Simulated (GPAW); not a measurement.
# P K ELNES/XANES of zinc-blende (GaP)₁₋ₓ(InP)ₓ at x = 0.5 from DFT, part 3 of 3

What does the P K edge look like in zinc-blende (GaP)₁₋ₓ(InP)ₓ at x = 0.5?

GPAW 26.7.0; X-ray absorption from dipole matrix elements to empty bands, plane-wave PAW LDA.

So far. Step 5 (Spectrum with XCH, P atom 4): Main maxima below 24 eV (height): 1.7 eV (1.64), 3.9 eV (2.19), 6.6 eV (1.53) and 13.4 eV (1.00). A K edge sees empty p states on the absorber. Step 5 (Spectrum with XCH, P atom 4): The total-energy difference is 2147.03 eV. One term is added: -15.84 eV, since the hole is spin-paired here and a spin-polarised one costs that much less in the free atom (computed apart). The photon energy is then 2131.19 eV.

**7. Spectrum with XCH, Ga atom 3**

The holes are 8.0 Å apart. The excited electron is kept in the cell, where it fills the lowest empty states and screens the hole. After the field has converged, empty bands are computed with the density fixed and the dipole matrix elements are summed.

The absorber has 2 P at 2.39 Å and 2 P at 2.43 Å (tetrahedral).

Input file xas.py:

```python
import numpy as np
from ase import Atoms
from ase.parallel import parprint, paropen
from gpaw import GPAW, PW, FermiDirac, Mixer, MixerDif, setup_paths
from gpaw.test import gen
setup_paths.insert(0, '.')
gen('Ga', name='fch1s', xcname='LDA', corehole=(1, 0, 1), write_xml=True)
from gpaw.mpi import world
world.barrier()

atoms = Atoms('InPGaPGaPInPGaPGaPInPInP',
    cell=[[0, 5.66, 5.66],
     [5.66, 0, 5.66],
     [5.66, 5.66, 0]],
    scaled_positions=[[0.0002499, 0.0017467, 0.0000484],
     [0.1291404, 0.1310231, 0.1297558],
     [0.9995827, 0.0009202, 0.5006734],
     [0.1333683, 0.1175627, 0.6158128],
     [0.9996619, 0.5021678, 0.999583],
     [0.1207348, 0.6210619, 0.1195386],
     [0.0007764, 0.5014983, 0.4996853],
     [0.1164723, 0.6352921, 0.6340759],
     [0.4999755, 0.9996421, 0.0003872],
     [0.6159686, 0.1153334, 0.1342301],
     [0.4986573, 0.0009469, 0.4995353],
     [0.6287406, 0.1121951, 0.6295035],
     [0.5011259, 0.4990516, 0.9995351],
     [0.6342282, 0.6341222, 0.1155665],
     [0.5007901, 0.4997942, 0.4998184],
     [0.6205695, 0.6407608, 0.6194816]],
    pbc=True)
atoms.calc = calc = GPAW(legacy_gpaw=True, mode=PW(400, force_complex_dtype=True), xc='LDA', setups={2: 'fch1s'},
    kpts={'size': (3, 3, 3), 'gamma': True}, occupations=FermiDirac(0.04),
    charge=-1, mixer=Mixer(0.1, 5, 50), maxiter=150,
    convergence={'density': 0.0001, 'eigenstates': 1e-6}, txt='scf.txt')
energy = atoms.get_potential_energy() + calc.get_reference_energy()
ef = calc.get_fermi_level()
out = dict(energy=energy, fermi=ef, forces=atoms.get_forces().tolist())
parprint(f'all-electron energy {energy:.4f} eV, Fermi level {ef:.4f} eV')
ev = np.array([[calc.get_eigenvalues(k, s) for k in range(len(calc.get_ibz_k_points()))] for s in range(calc.get_number_of_spins())])
out['homo'], out['lumo'], out['counts'] = ev[ev < ef].max(), ev[ev > ef].min(), sorted(set((ev < ef).sum((0, 2)).tolist()))
out['filled'] = (ev[:, 0] < ef).sum(1).tolist()

from ase.units import Ha
from gpaw.xas import dipole_matrix_elements
nb = int(calc.get_number_of_electrons() / 2) + 185
top, nb = nb, nb + 8 + nb // 12
nscf = calc.fixed_density(kpts={'size': (4, 4, 4), 'gamma': True}, nbands=nb,
    convergence={'bands': top, 'eigenstates': 5e-3}, maxiter=60, txt='nscf.txt')
cell = atoms.cell.array
ops = [cell.T @ U.T @ np.linalg.inv(cell.T) for U in nscf.wfs.kd.symmetry.op_scc]
filled = [52]  # bands filled in the ground state, by spin
E = np.arange(-6, 30, 0.1)
fwhm = np.interp(E, [4, 25], [1.82, 3.5])
Y, X, zero, highest = 0, 0, 1e9, 1e9
for spin in range(nscf.get_number_of_spins()):
    wfs = nscf.wfs
    mine = wfs.bd.get_slice()  # this rank's bands
    A = dipole_matrix_elements(wfs.setups[2])
    eps = np.zeros((wfs.kd.nibzkpts, nb))
    d = np.zeros((3, A.shape[1], wfs.kd.nibzkpts, nb), complex)
    for kpt in wfs.kpt_u:
        if kpt.s == spin and 2 in kpt.P_ani:
            eps[kpt.k, mine] = kpt.eps_n * Ha
            d[:, :, kpt.k, mine] = (kpt.weight * wfs.nspins / 2) ** 0.5 * np.inner(A, kpt.P_ani[2])
    world.sum(eps)
    world.sum(d)
    T = np.einsum('amkn,bmkn->abkn', d, d.conj()).real
    T = sum(np.einsum('ai,ijkn,bj->abkn', R, T, R) for R in ops) / len(ops)
    empty = np.ones_like(eps, bool) & (np.arange(nb) >= filled[spin])
    zero, highest = min(zero, eps[empty].min()), min(highest, eps[:, top - 1].min())
    lines = [(eps, T, empty)] if spin == 0 else lines + [(eps, T, empty)]
for eps, T, empty in lines:
    f = np.einsum('aakn->akn', T).reshape(3, -1)
    x = eps.ravel() - zero
    w = np.interp(x, E, fwhm) / 2.35482
    g = np.exp(-0.5 * ((E[:, None] - x) / w) ** 2) / (w * (2 * np.pi) ** 0.5)
    Y = Y + (f * empty.ravel()) @ g.T
    X = X + (f * ~empty.ravel()) @ g.T
out.update(E=E.round(2).tolist(), xas=Y.tolist(), xes=X.tolist(), zero=zero, valid=highest - zero, nk=len(eps), nb=nb)
for i in range(0, len(E), 10):
    parprint(f'{E[i]:7.2f}', *(f'{v:10.3e}' for v in Y[:, i]))
import json
with paropen('out.json', 'w') as f:
    json.dump(out, f)
```

Command:

```bash
$ OMP_NUM_THREADS=1 mpirun -n 4 gpaw python xas.py
```

Numbers of over 12 decimals in the logs are rounded to 6 here.

Log:

```text
Input parameters:
  charge: -1
  convergence: {density: 0.0001,
                eigenstates: 1e-06}
  kpts: {gamma: True,
         size: (3, 3, 3)}
  maxiter: 150
  mixer: {backend: pulay,
          beta: 0.1,
          method: separate,
          nmaxold: 5,
          weight: 50}
  mode: {ecut: 400.0,
         force_complex_dtype: True,
         name: pw}
  occupations: {fixmagmom: False,
[...]
*p    :     0.576803
*d    :     0.000000
--------------------------------

Diagonalizing with gridspacing h=0.050

state   all-electron     PAW
-------------------------------
4s:      -0.729245    -0.729478
4p:      -0.423197    -0.423398
*d:                   -0.111370
*f:                   -0.021469
-------------------------------
all-electron energy -914448.8401 eV, Fermi level 6.0106 eV
[...]
28.00  1.381e-07  1.337e-07  1.317e-07
  29.00  1.149e-07  1.146e-07  1.141e-07
[key lines of the parts left out:]
Converged after 17 iterations.
Dipole moment: (-25.715415, -23.654922, -25.967223) |e|*Ang
Free energy:    -88.176295
Fermi level: 6.01056
```

Wall time 12 min (4 MPI ranks of Arm Neoverse N1, shared host); peak memory 0.78 GiB.

The Ga K spectrum, Ga atom 3, excited-electron core hole (neutral cell) (energy from the bottom of the conduction band, which holds the excited electron; intensity scaled to a mean of 1 over the first 20 eV):

```tsv
E (eV)	isotropic	ε ∥ x	ε ∥ y	ε ∥ z
-2.0	0.00	0.00	0.00	0.00
-1.5	0.00	0.00	0.00	0.00
-1.0	0.01	0.01	0.01	0.00
-0.5	0.03	0.05	0.03	0.02
0.0	0.10	0.14	0.10	0.07
0.5	0.25	0.32	0.25	0.18
1.0	0.47	0.58	0.46	0.37
1.5	0.74	0.87	0.73	0.62
2.0	0.99	1.11	0.99	0.88
2.5	1.22	1.29	1.21	1.15
3.0	1.44	1.46	1.43	1.42
3.5	1.68	1.66	1.67	1.69
4.0	1.84	1.79	1.84	1.88
4.5	1.76	1.69	1.77	1.82
5.0	1.49	1.42	1.50	1.55
5.5	1.21	1.16	1.21	1.25
6.0	1.03	1.00	1.03	1.06
6.5	0.98	0.96	0.98	1.00
7.0	0.98	0.96	0.98	0.99
7.5	0.97	0.96	0.97	0.99
8.0	0.96	0.94	0.95	0.98
8.5	0.95	0.92	0.94	0.97
9.0	0.96	0.93	0.95	1.00
9.5	1.02	0.98	1.01	1.06
10.0	1.08	1.05	1.08	1.12
10.5	1.13	1.11	1.13	1.14
11.0	1.14	1.14	1.14	1.13
11.5	1.10	1.13	1.10	1.07
12.0	1.05	1.09	1.06	1.02
12.5	1.01	1.04	1.02	0.98
13.0	0.99	1.00	0.99	0.97
13.5	0.97	0.97	0.97	0.96
14.0	0.94	0.94	0.95	0.94
14.5	0.92	0.91	0.92	0.92
15.0	0.90	0.89	0.90	0.91
15.5	0.89	0.87	0.89	0.91
16.0	0.89	0.86	0.89	0.91
16.5	0.88	0.85	0.88	0.90
17.0	0.85	0.82	0.85	0.87
17.5	0.80	0.78	0.80	0.82
18.0	0.75	0.73	0.75	0.77
18.5	0.71	0.70	0.71	0.73
19.0	0.70	0.68	0.70	0.72
19.5	0.71	0.70	0.71	0.73
20.0	0.73	0.72	0.73	0.75
20.5	0.76	0.75	0.76	0.77
21.0	0.78	0.78	0.77	0.79
21.5	0.79	0.79	0.78	0.80
22.0	0.79	0.79	0.79	0.80
22.5	0.80	0.80	0.80	0.80
23.0	0.81	0.82	0.81	0.80
23.5	0.83	0.84	0.84	0.82
24.0	0.86	0.87	0.87	0.85
24.5	0.90	0.92	0.91	0.88
25.0	0.94	0.95	0.95	0.92
25.5	0.97	0.99	0.98	0.94
26.0	0.98	1.00	0.99	0.95
26.5	0.97	1.00	0.97	0.94
27.0	0.94	0.97	0.94	0.92
```

Main maxima below 26 eV (height): 4.2 eV (1.84), 10.8 eV (1.14) and 26.0 eV (0.98). 

The energy difference (zero at 10381 eV) isn't read as a photon energy: for so heavy an absorber the terms left out (the hole's spin, the functional's error) amount to tens of eV or more.

**8. Outcome**

```
absorber and edge                               : P K, atom 4 of the ground-state input (counted from 1)
surroundings                                    : 2 Ga at 2.39 Å and 2 In at 2.51 Å (distorted tetrahedral)
highest intensity below 16 eV                   : 3.9 eV above the zero, height 2.19
photon energy of the zero, with the added terms : 2131.2 eV (raw 2147.0 eV; LDA puts this hole about 8 eV below PBE, itself good to a few eV)
```

In words: The P K edge of atom 4, with 2 Ga at 2.39 Å and 2 In at 2.51 Å (distorted tetrahedral), has its highest intensity of the first 16 eV at 3.9 eV above the zero, near 2135 eV in photon energy (LDA puts this hole about 8 eV below PBE, itself good to a few eV), 2.2 times the mean level of the first 20 eV (Gaussian full width 0.9 eV up to 4 eV, rising linearly to 3.5 eV at 25 eV). The mesh is coarse (0.24 Å⁻¹ between points), so small maxima may be mesh ripples.

[Banner, clock and machine lines of the logs are left out without a mark of their own.]

[Logs are printed without paths, hosts, clocks, repeated set-up lines and the standing remarks that a program may print on its own settings, such as how far it seeks lower states.]

[Hosts, paths, dates, database ids (printed as entryN), source tags and the programs' standing remarks are cut or masked in the printed files.]

[Lists of maxima count a maximum above −3 eV only where it reaches 4 % of the highest in the window and stands out from its surroundings by 2 % of it (1.5 % where it reaches 55 %); shoulders and weaker maxima are passed over, and of the rest the first, up to two pre-edge ones and the few strongest are named.]
